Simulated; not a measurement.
## Band gap of SbAs (honeycomb multilayer) from density functionals to GW

Which level of theory is worth its cost for the gap of SbAs (honeycomb multilayer)?

Program: an electronic-structure code. Level of theory: density functionals, hybrids and G0W0, plane waves, PAW. Results are calculated unless marked as measured.

Report form: the programs' logs are mostly left out.

## (1) Starting point

The cell holds 4 atoms: 2 As and 2 Sb. Cell: a = 3.832 Å, b = 3.832 Å, c = 37.000 Å, α = 90.0°, β = 90.0°, γ = 120.0°. Regions: layer 1 (AsSb-hc), 2 atoms (1 As and 1 Sb); layer 2 (AsSb-hc), 2 atoms (1 As and 1 Sb). Vacuum lies along c.

The structure was relaxed with PBE-D3(BJ). At the settings of the band run the largest force is still 0.07 eV/Å. The runs that relaxed it are not among those shown. Spin-orbit coupling is left out unless a step names it. The Coulomb interaction is cut off across the vacuum.

## (2) PBE on the 6×6×1 mesh

Levels along a band path, at the cheap level, show where the edges lie and whether the meshes to come will hold them.

This step: DFT, PBE, plane waves, PAW; PAW set soft_1.

input.yaml reads:

```yaml
crystal:
  lattice:
    - [3.8319398262, 0.0, 0.0]
    - [-1.9159699131, 3.3185572352, 0.0]
    - [0.0, 0.0, 37.0]
  atoms:
    - { symbol: As, position: [0.3333333333, 0.6666666667, 0.4474723202] }
    - { symbol: Sb, position: [0.6666666667, 0.3333333333, 0.4064877876] }
    - { symbol: As, position: [0.6666666667, 0.3333333333, 0.5935122124] }
    - { symbol: Sb, position: [0.3333333333, 0.6666666667, 0.5525328029] }
  periodic: [true, true, false]
kpoints:
  mp_grid: { grid: [6, 6, 1] }
  band_path:
    path:
      - [0, 0, 0]
      - [0.5, 0, 0]
      - [0.3333333333333, 0.3333333333333, 0]
      - [0, 0, 0]
    npoints: 10
hamiltonian:
  xc: pbe
  pseudopotentials: { kind: paw, paw: { folder: soft_1 } }
scf:
  occupations: { method: fermi_dirac, width: 0.02 }
  n_extra_bands: 5
output:
  eigenvalues: true
  forces: true
  stress: true
  write_density: true
  write_potential: true
  elf: true
  volumetric_format: npy
```

On the command line:

```sh
$ dft run input.yaml --threads 4 --pin off --max-ram 17510MiB --backend cpu --events-out ev --progress --plain --runs-dir out
```

Run time: 17 s. Hardware: 4 threads of Arm Neoverse N1, shared host; peak memory 0.88 GiB; 65 s of CPU time.

Numbers from this step:

- filled bands: 30
- gap: 1.051 eV
- valence top at: Γ
- conduction bottom at: k = (0.000, 0.333, 0.000)
- least direct gap: 1.477 eV
- cell height: 37 Å
- thickness between outer atoms: 6.920 Å
- ionisation potential (top face): 5.245 eV
- electron affinity (top face): 4.193 eV

The gap is indirect, with the least direct gap 0.43 eV higher.

## (3) PBE+SOC on the 6×6×1 mesh

Spin-orbit coupling can split or shift the edges; a non-collinear run measures by how much.

This step: DFT, PBE with spin-orbit coupling, plane waves, PAW; PAW set soft_1.

Changes to input.yaml since step 2:

```diff
@@ -15,13 +15,17 @@
     path:
-      - [0, 0, 0]
-      - [0.5, 0, 0]
-      - [0.3333333333333, 0.3333333333333, 0]
-      - [0, 0, 0]
-    npoints: 10
+      - [0.0, 0.0, 0.0]
+      - [0.5, 0.0, 0.0]
+      - [0.3333333333, 0.3333333333, 0.0]
+      - [0.0, 0.3333333333, 0.0]
+      - [0.25, 0.0, 0.0]
+    npoints: 1
 hamiltonian:
   xc: pbe
-  pseudopotentials: { kind: paw, paw: { folder: soft_1 } }
+  pseudopotentials: { kind: paw_fr, paw: { folder: soft_1 } }
 scf:
   occupations: { method: fermi_dirac, width: 0.02 }
-  n_extra_bands: 5
+  n_extra_bands: 10
+magnetization:
+  noncollinear: true
+  spin_orbit: true
 output:
@@ -30,5 +34 @@
   stress: true
-  write_density: true
-  write_potential: true
-  elf: true
-  volumetric_format: npy
```

The job ended after 53 s (4 threads; peak memory 2.5 GiB; 3.5 min of CPU time).

Numbers from this step:

```
gap                             : 0.8578 eV
valence top at                  : Γ
conduction bottom at            : k = (0.000, 0.333, 0.000)
least direct gap                : 1.359 eV
cell height                     : 37 Å
thickness between outer atoms   : 6.920 Å
ionisation potential (top face) : 5.069 eV
electron affinity (top face)    : 4.211 eV
```

The gap stands −0.19 eV against PBE.

## (4) HSE06 on the 6×6×1 mesh

HSE06 mixes in a quarter of exact exchange at short range. Exchange couples all pairs of k points, which makes a full band path dear, so levels are read on the mesh and at chosen points.

This step: DFT, HSE06, plane waves, PAW; PAW set soft_1.

input.yaml, the sections that differ from step 3:

```yaml
hamiltonian:
  xc: hse06
  pseudopotentials: { kind: paw, paw: { folder: soft_1 } }
scf:
  occupations: { method: fixed }
  n_extra_bands: 5
output:
  eigenvalues: true
# crystal, kpoints: as in step 3
# magnetization: removed
```

It took 4.8 min on 4 threads; peak memory 7.5 GiB.

Numbers from this step:

* gap: 1.554 eV
* valence top at: Γ
* conduction bottom at: k = (0.000, 0.333, 0.000)
* least direct gap: 2.023 eV
* ionisation potential (top face): 5.663 eV
* electron affinity (top face): 4.109 eV

The gap stands +0.50 eV against PBE.

## (5) G0W0@PBE, 6×6×1 mesh, 559 empty bands, screening to 65 eV, PAW set soft_1 files

G0W0 replaces the xc potential by the self-energy, built once from these orbitals. Only a window of levels is corrected, while the sums run over the empty bands that the input names. This step takes PAW set soft_1 files.

This step: G0W0 on PBE, plane waves, PAW; PAW set soft_1.

Changes to input.yaml since step 4:

```diff
@@ -13,12 +13,4 @@
   mp_grid: { grid: [6, 6, 1] }
-  band_path:
-    path:
-      - [0.0, 0.0, 0.0]
-      - [0.5, 0.0, 0.0]
-      - [0.3333333333, 0.3333333333, 0.0]
-      - [0.0, 0.3333333333, 0.0]
-      - [0.25, 0.0, 0.0]
-    npoints: 1
 hamiltonian:
-  xc: hse06
+  xc: pbe
   pseudopotentials: { kind: paw, paw: { folder: soft_1 } }
@@ -26,4 +18,8 @@
   occupations: { method: fixed }
-  n_extra_bands: 5
-output:
-  eigenvalues: true
+  convergence: { dr2_threshold: 1.0e-10 }
+gw:
+  n_empty_bands: 559
+  ecut_chi: 65.0
+  qp_bands: [v2, c2]
+  qp_kpoints: band_edges
+  screening: { model: contour_deformation }
```

Elapsed: 17 min, on 4 threads; peak memory 7.1 GiB; 67 min of CPU time.

Numbers from this step:

| Quantity | Value |
| --- | --- |
| bands summed | 589 |
| plane waves in the screening matrix | 595 |
| G0W0 gap on the mesh | 1.624 eV |
| k of the valence top | 0, 0, 0 |
| k of the conduction bottom | 0, 0.3333, 0 |
| starting gap on the mesh | 1.051 eV |
| least direct G0W0 gap on the computed points | 2.319 eV |

The gap on the mesh goes from 1.05 eV to 1.62 eV, a correction of +0.57 eV. Between the two edge states, bare exchange in place of the xc potential would open the gap by 4.44 eV, and correlation takes back 3.86 eV.

## (6) Gap and cost by level

Times are wall times on 4 threads of Arm Neoverse N1, shared host, good to a factor of about two. G0W0 rows are gaps on the mesh, lowered by the amount that the mesh misses the start's edges, a rough step that assumes the same correction there, and left as they are where G0W0 moved an edge. Each GW time includes its own self-consistent start, and the row with a band path holds that path's cost.

| level | mesh | empty bands, cutoff | gap (eV) | least direct gap (eV) | time |
| --- | --- | --- | --- | --- | --- |
| PBE | 6×6×1 | - | 1.05 | 1.48 | 17 s |
| PBE+SOC | 6×6×1 | - | 0.86 | 1.36 | 53 s |
| HSE06 | 6×6×1 | - | 1.55 | 2.02 | 4.8 min |
| G0W0@PBE | 6×6×1 | 559, 65 eV | 1.62 | - | 17 min |

## (7) Outcome

```json
{
  "PBE": "1.05 eV",
  "PBE+SOC": "0.86 eV",
  "HSE06": "1.55 eV",
  "G0W0@PBE": "1.62 eV (589 bands)",
  "how G0W0 is read": "gap on the mesh, lowered by the amount that the mesh misses the start's edges, a rough step that assumes the same correction there",
  "known limits": "not at the basis limit; coarse mesh for a sheet; no spin-orbit coupling"
}
```

**Reading.** The lowest rung within 0.25 eV of G0W0@PBE is HSE06 (1.55 eV). Of the functionals, HSE06 lies nearest G0W0@PBE (−0.07 eV), at 0.28 times its time. Spin-orbit coupling changes the PBE gap by −0.19 eV; only rows marked SOC hold it. Bands and cutoff are finite, so the gap is not at the basis limit. The miss can reach some tenths of an eV and take either sign; the mesh is an error of its own. The mesh in the plane is coarse for a sheet; gap and any exciton binding can still move on denser ones.

[Paths, hosts, dates, memory and timing lines, banners, echoed tables and standing remarks are left out of the program output.]

[Logs are printed without paths, hosts, clocks, repeated set-up lines and the standing remarks that a program may print on its own settings, such as how far it seeks lower states.]

[Runs of the session that timed out or met a known fault of the program may be left out.]

[Cells called generated may have been cut or substituted from an entry of the Crystallography Open Database or the Materials Project.]

[Hosts, paths, dates, database ids (printed as entryN), source tags and the programs' standing remarks are cut or masked in the printed files.]
